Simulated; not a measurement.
## 1T-SiSe2 monolayer in a perpendicular field

Aim: how the 1T-SiSe2 monolayer screens a field along its normal, and what the field does to its bands. A positive field points along +c.

Method: plane-wave DFT, PBE-D3(BJ), built-in PAW (set soft_1); PAW set soft_1.

Report form: the programs' logs are mostly left out.

### Step 1. The starting structure

The cell holds 3 atoms: 2 Se and 1 Si. Cell: a = 3.510 Å, b = 3.510 Å, c = 34.608 Å, α = 90.0°, β = 90.0°, γ = 120.0°. Vacuum lies along c.

### Step 2. Relaxing the slab

The starting cell is a guess, so the in-plane lattice and the atoms are relaxed first, with the slab cut off from its images along the normal.

input.yaml

```yaml
crystal:
  lattice:
    - [3.51, 0.0, 0.0]
    - [-1.755, 3.0397491673, 0.0]
    - [0.0, 0.0, 34.6080497768]
  atoms:
    - { symbol: Se, position: [0.6666666667, 0.3333333333, 0.4738781904] }
    - { symbol: Si, position: [0.0, 0.0, 0.5] }
    - { symbol: Se, position: [0.3333333333, 0.6666666667, 0.5261218096] }
  periodic: [true, true, false]
kpoints:
  mp_grid: { grid: [12, 12, 1] }
hamiltonian:
  xc: pbe
  dispersion: d3bj
  pseudopotentials: { kind: paw, paw: { folder: soft_1 } }
scf:
  occupations: { method: fermi_dirac, width: 0.05 }
  convergence: { dr2_threshold: 1.0e-09 }
relax:
  f_tol: 0.004
  max_steps: 90
  cell: {}
output:
  write_potential: true
  write_density: true
  volumetric_format: npy
```

On the command line:

```sh
dft run input.yaml --threads 2 --pin off --max-ram 3072MiB --backend cpu --events-out ev --progress --plain --runs-dir out
```

Elapsed: 35 s, on 2 threads of Arm Neoverse V1, shared host; peak memory 0.59 GiB.

The steps of the relaxation:

```csv
step,energy less that of the first step (eV),largest force component (eV/Å),volume (Å³)
1,0.0000,6.8889,369.25
2,-2.3000,4.1430,374.99
3,-3.4463,1.7809,372.76
4,-3.6612,0.6027,353.05
5,-3.6989,0.0749,361.50
6,-3.6993,0.0045,361.74
7,-3.6993,0.0000,361.64
8*,-3.6992,0.0001,361.64
```

Relaxation steps marked * repeat the geometry before them on a plane-wave basis chosen anew for their cell, so energy and pressure can jump there.

The run keeps the 12 symmetry operations that it works with, so distortions that break them were not tested.

```
cell as run  before  after  change
      a (Å)   3.510  3.474  -1.0 %
      b (Å)   3.510  3.474  -1.0 %
```

The atoms that moved most (Å, along periodic axes as changes of fractional coordinates times the final cell, across vacuum about the mean position):

```csv
atom,dx,dy,dz,length
Se1,0.000,0.000,-0.533,0.533
Se3,0.000,0.000,0.533,0.533
```

Final coordinates:

```xyz
3
Lattice="3.4736 0.0000 0.0000 -1.7368 3.0083 0.0000 0.0000 0.0000 34.6080" Properties=species:S:1:pos:R:3
Se    1.7368    1.0028   15.8666
Si    0.0000    0.0000   17.3040
Se    0.0000    2.0055   18.7415
```

This step gave:

```yaml
energy_at_zero_smearing: -11575.7977 eV
```

The lattice constant a goes from 3.510 to 3.474 Å.

### Step 3. Single point, field 0

A sawtooth potential applies the field, turning back in the middle of the vacuum. With the dipole correction the typed value is the field outside the slab. The induced dipole is small, so the SCF threshold is tight.

The cell differs from the one that the last finished run ended in (c 34.608 → 20.875 Å).

input.yaml

```yaml
crystal:
  lattice:
    - [3.4736339997, 0.0, 0.0]
    - [-1.7368169999, 3.0082552872, 0.0]
    - [0.0, 0.0, 20.8748544136]
  atoms:
    - { symbol: Se, position: [0.6666666667, 0.3333333333, 0.4311407314] }
    - { symbol: Si, position: [0.0, 0.0, 0.5] }
    - { symbol: Se, position: [0.3333333333, 0.6666666667, 0.5688592686] }
kpoints:
  mp_grid: { grid: [18, 18, 1] }
  band_path:
    path: [[0, 0, 0], [0.5, 0, 0], [0.33333333, 0.33333333, 0], [0, 0, 0]]
    npoints: 16
hamiltonian:
  xc: pbe
  dispersion: d3bj
  pseudopotentials: { kind: paw, paw: { folder: soft_1 } }
scf:
  occupations: { method: fermi_dirac, width: 0.02585 }
  convergence: { dr2_threshold: 1.0e-10 }
efield:
  axis: 3
  dipole_correction: true
  ramp_position: 0.97
  ramp_width: 0.06
  amplitude: 0
output:
  dos: { projected: true, e_range: [-6, 5] }
  write_potential: true
  write_density: true
  volumetric_format: npy
  elf: true
```

Elapsed: 15 s, on 2 threads; peak memory 0.49 GiB.

This step gave:

```
dipole along the normal            : 2.06e-7 e·Å
gap along the path                 : 0.4455 eV
smallest direct gap along the path : 1.105 eV
ionisation energy, upper face      : 5.554 eV
electron affinity, upper face      : 5.108 eV
gap, the smaller of path and mesh  : 0.4455 eV
```

Running mean over a fixed 2.8 Å (it still follows the layers) of the planar mean; the ramp of the sawtooth is left out. Table of electron's electrostatic potential energy less the Fermi level by z:

```csv
z (Å),electron's electrostatic potential energy less the Fermi level (eV)
3.0,5.32
3.5,5.32
4.0,5.32
4.5,5.32
5.0,5.32
5.5,5.31
6.0,5.27
6.5,5.10
7.0,4.38
7.5,3.01
8.0,1.48
8.5,-0.437
9.0,-2.61
9.5,-4.53
10.0,-5.43
10.5,-5.61
11.0,-5.30
11.5,-4.12
12.0,-2.07
12.5,0.0786
13.0,1.90
13.5,3.36
14.0,4.65
14.5,5.17
15.0,5.29
15.5,5.31
16.0,5.32
16.5,5.32
17.0,5.32
17.5,5.32
```

The density of states has structure finer than the step of the table below, so its rows give means over 0.2 eV, whole bins alone (the curve runs from -6 to 2.19 eV). Peaks (eV: height): -5.50: 3.03, -3.22: 3.48, -1.84: 3.09, -1.48: 7.45, -0.98: 5.89, 1.77: 3.03.

Table of density of states by energy, zero at the Fermi level of the run, which the smearing sets inside the gap; means over each step:

| energy (eV) | density of states (states/eV a cell) |
| --- | --- |
| -5.8 | 1.21 |
| -5.6 | 1.87 |
| -5.4 | 1.61 |
| -5.2 | 0.868 |
| -5.0 | 0.989 |
| -4.8 | 0.991 |
| -4.6 | 1.03 |
| -4.4 | 1.24 |
| -4.2 | 1.43 |
| -4.0 | 1.38 |
| -3.8 | 1.54 |
| -3.6 | 1.68 |
| -3.4 | 2.83 |
| -3.2 | 2.72 |
| -3.0 | 1.36 |
| -2.8 | 1.08 |
| -2.6 | 0.875 |
| -2.4 | 0.816 |
| -2.2 | 1.14 |
| -2.0 | 2.10 |
| -1.8 | 2.73 |
| -1.6 | 2.62 |
| -1.4 | 4.75 |
| -1.2 | 2.15 |
| -1.0 | 3.70 |
| -0.8 | 1.71 |
| -0.6 | 1.16 |
| -0.4 | 1.26 |
| -0.2 | 0.127 |
| 0.0 | 0 |
| 0.2 | 0.0801 |
| 0.4 | 0.433 |
| 0.6 | 0.461 |
| 0.8 | 0.498 |
| 1.0 | 0.549 |
| 1.2 | 0.618 |
| 1.4 | 0.683 |
| 1.6 | 0.912 |
| 1.8 | 1.64 |
| 2.0 | 1.06 |

Projected DOS per atom over height of the atomic layer and energy from the Fermi level. Layers: Se Si Se from below.

Ten even steps from '_' (0.02 states/eV) to '@' (1.70 states/eV), each cell a mean:
```
..::..
..::..
__..__
__..__
______
______
..__..
--__--
%%__%%
@@__@@
##..##
==..==
......
::..::
++--++
==--==
::::::
::::::
......
......
------
::::::
```
Columns: height of the atomic layer (Å) from 9 to 11.9; rows upwards: energy from the Fermi level (eV) from -5.96 to 2.14.

Electronic bands along the path, in eV, zero at the Fermi level of the run, which the smearing sets inside the gap:

```csv
point,band 15,band 16,band 17,band 18,band 19,band 20,band 21,band 22
Γ,-0.74,-0.74,-0.56,-0.56,2.13,3.35,4.13,4.13
halfway,-2.90,-2.42,-1.49,-0.43,1.69,4.25,5.13,5.30
M,-3.20,-3.19,-1.52,-0.89,0.21,3.97,4.53,5.21
halfway,-4.46,-3.56,-1.68,-1.40,1.48,4.80,5.15,5.59
K,-5.11,-4.69,-1.57,-1.57,1.75,5.22,5.22,6.30
halfway,-4.09,-2.22,-1.74,-1.02,2.48,4.27,5.33,5.44
Γ,-0.74,-0.74,-0.56,-0.56,2.13,3.35,4.13,4.13
```

ELF in the ca plane at fractional y = 0.000, with atoms of Si within 0.2 Å of it. It is the smooth field of the valence electrons, not physical close to the nuclei.

Ten even steps from '0' (0.00) to '9' (0.74), each cell a mean:
```
00000000000000000001256444652100000000000000
00000000000000000123578758874321000000000000
00000000000000013577888767888765210000000000
00000000000000125899987434789998520000000000
00000000000000136899987324789998521000000000
00000000000000024789988546889986410000000000
00000000000000001345689868986542100000000000
00000000000000000011368646863110000000000000
00000000000000000000255464542000000000000000
```
Columns run along c (16.0 Å, from fractional 0.08 to 0.85 of the cell), rows up along a (3.5 Å). Atoms in or near the plane, at fractional coordinates: Si at (0.50, 0.00).

Electrostatic potential energy in the ca plane at fractional y = 0.000, with atoms of Si within 0.2 Å of it. With pseudopotentials it is smooth inside the atoms' cores, unlike the true potential.

Ten even steps from '0' (-24 eV) to '9' (4 eV), each cell a mean:
```
99999999999999999999861010168999999999999999
99999999999999999999874101578999999999999999
99999999999999999988777666777899999999999999
99999999999999999986667888766789999999999999
99999999999999999986567888765689999999999999
99999999999999999987677777777789999999999999
99999999999999999998876424678899999999999999
99999999999999999999872000378999999999999999
99999999999999999999860050168999999999999999
```
Columns run along c (16.0 Å, from fractional 0.08 to 0.85 of the cell; values clipped at the 3rd and 97th percentile), rows up along a (3.5 Å). Atoms in or near the plane, at fractional coordinates: Si at (0.50, 0.00).

Valence density in the ca plane at fractional y = 0.000, with atoms of Si within 0.2 Å of it. It is the smooth field of the valence electrons, not physical close to the nuclei.

Ten even steps from '0' (0.00 e/Å³) to '9' (0.47 e/Å³), each cell a mean:
```
00000000000000000001257535742100000000000000
00000000000000000012467767753210000000000000
00000000000000000124677666776421000000000000
00000000000000000147986434689741000000000000
00000000000000000248996434699741000000000000
00000000000000000136876545677531000000000000
00000000000000000023567777765310000000000000
00000000000000000011357656753110000000000000
00000000000000000001256434642100000000000000
```
Columns run along c (16.0 Å, from fractional 0.08 to 0.85 of the cell), rows up along a (3.5 Å). Atoms in or near the plane, at fractional coordinates: Si at (0.50, 0.00).

The gap is 0.45 eV, with the valence edge 5.55 eV and the conduction edge 5.11 eV under the upper vacuum level.

### Step 4. Atoms held, field 0.1 V/Å

Changes to input.yaml since step 3:

```diff
@@ -24,7 +24,6 @@
   dipole_correction: true
-  ramp_position: 0.97
-  ramp_width: 0.06
-  amplitude: 0
+  ramp_position: 0.9473
+  ramp_width: 0.1054
+  amplitude: 0.1
 output:
-  dos: { projected: true, e_range: [-6, 5] }
   write_potential: true
@@ -32,2 +31 @@
   volumetric_format: npy
-  elf: true
```

Run time: 16 s. Hardware: 2 threads; peak memory 0.47 GiB; 31 s of CPU time.

The dipole is 0.0295 e·Å, and the gap 0.445 eV.

### Step 5. Single point, field -0.1 V/Å

Changes to input.yaml since step 4:

```diff
@@ -26,3 +26,3 @@
   ramp_width: 0.1054
-  amplitude: 0.1
+  amplitude: -0.1
 output:
```

Elapsed: 17 s, on 2 threads; peak memory 0.47 GiB; 33 s of CPU time.

The dipole is -0.0295 e·Å, and the gap 0.445 eV.

### Step 6. Response, atoms held

This step: plane-wave DFT, PBE-D3(BJ), built-in PAW (set soft_1); response to a field along the normal, atoms held; PAW set soft_1.

The dipoles give the slope, and the difference of two potentials shows where the field is screened.

This step gave:

| Quantity | Value |
| --- | --- |
| equivalent conductor thickness p/(ε₀AE) | 5.104 Å |
| distance between the outer atoms | 2.875 Å |

Table of dipole of the cell by applied field:

```
applied field (V/Å)  dipole of the cell (e·Å)
            -0.1000                   -0.0295
             0.0000                    2.1e-7
             0.1000                    0.0295
```

Local field over the applied field, running mean. From the potentials at -0.1 and 0.1 V/Å; running mean over 2.5 Å. The local field over applied field by z:

```csv
z (Å),local field over applied field
4.06,0.999
4.49,0.999
4.93,0.996
5.36,0.990
5.80,0.975
6.23,0.940
6.67,0.871
7.10,0.756
7.54,0.612
7.97,0.455
8.41,0.300
8.84,0.173
9.28,0.103
9.71,0.0722
10.15,0.0507
10.73,0.0507
11.16,0.0722
11.60,0.103
12.03,0.173
12.47,0.300
12.90,0.455
13.34,0.612
13.77,0.756
14.21,0.871
14.64,0.940
15.08,0.975
15.51,0.990
15.95,0.996
16.38,0.999
16.82,0.999
```

Electrons, planar mean, per unit field. The induced electron density by z:

```csv
z (Å),induced electron density (e/Å³ per V/Å)
4.06,2.0e-6
4.49,5.7e-6
4.93,1.6e-5
5.36,4.4e-5
5.80,1.2e-4
6.23,2.9e-4
6.67,6.8e-4
7.10,0.00149
7.54,0.00278
7.97,0.00358
8.41,0.00206
8.84,0.0011
9.28,8.4e-4
9.71,-7.6e-4
10.15,-0.00154
10.73,0.00154
11.16,7.6e-4
11.60,-8.4e-4
12.03,-0.0011
12.47,-0.00206
12.90,-0.00358
13.34,-0.00278
13.77,-0.00149
14.21,-6.8e-4
14.64,-2.9e-4
15.08,-1.2e-4
15.51,-4.4e-5
15.95,-1.6e-5
16.38,-5.7e-6
16.82,-2.0e-6
```

The smaller of the gaps on the path and on the k-mesh, counted as 0 under 0.03 eV. The gap stays at 0.446 eV for applied field from -0.1 to 0.1 V/Å.

By hand: between -0.1 and 0.1 V/Å the dipole changes by 0.05895 e·Å, a slope of 0.2948 e·Å²/V. A perfect conductor of thickness t has p = ε₀AEt, so t = 180.95 × 0.2948 / 10.450 = 5.10 Å (e/ε₀ = 180.95 V·Å, A in Å²).

The induced dipole is that of a conductor 5.10 Å thick.

### Step 7. Summary of results

- gap without field: 0.446 eV
- ionisation energy, upper face: 5.55 eV
- electron affinity, upper face: 5.11 eV
- equivalent conductor thickness, atoms held: 5.10 Å

**Reading.** The induced dipole equals that of a perfect conductor 5.10 Å thick, while the outer atoms lie 2.87 Å apart; an out-of-plane ε follows only once a thickness t is chosen, by 1 − 1/ε = 5.10 Å / t. The gap stays within 0.01 eV of 0.45 eV over the fields run, up to 0.1 V/Å in size. Semilocal functionals give gaps that are too small, and excitons are not included. Spin-orbit coupling is left out.

[Logs are printed without paths, hosts, clocks, repeated set-up lines and the standing remarks that a program may print on its own settings, such as how far it seeks lower states.]

[Hosts, paths, dates, database ids (printed as entryN), source tags and the programs' standing remarks are cut or masked in the printed files.]

[Maps of the electrostatic potential energy from the program leave out the sawtooth potential of an applied field or a dipole correction, so their vacuum need not be flat; planar profiles and work functions include it.]

[The density of states shown here was stored with 400 of the rows of the run's finer table, so its peaks can read low, often by over a quarter, or be missed, and its means over a window can be off by a tenth or more.]
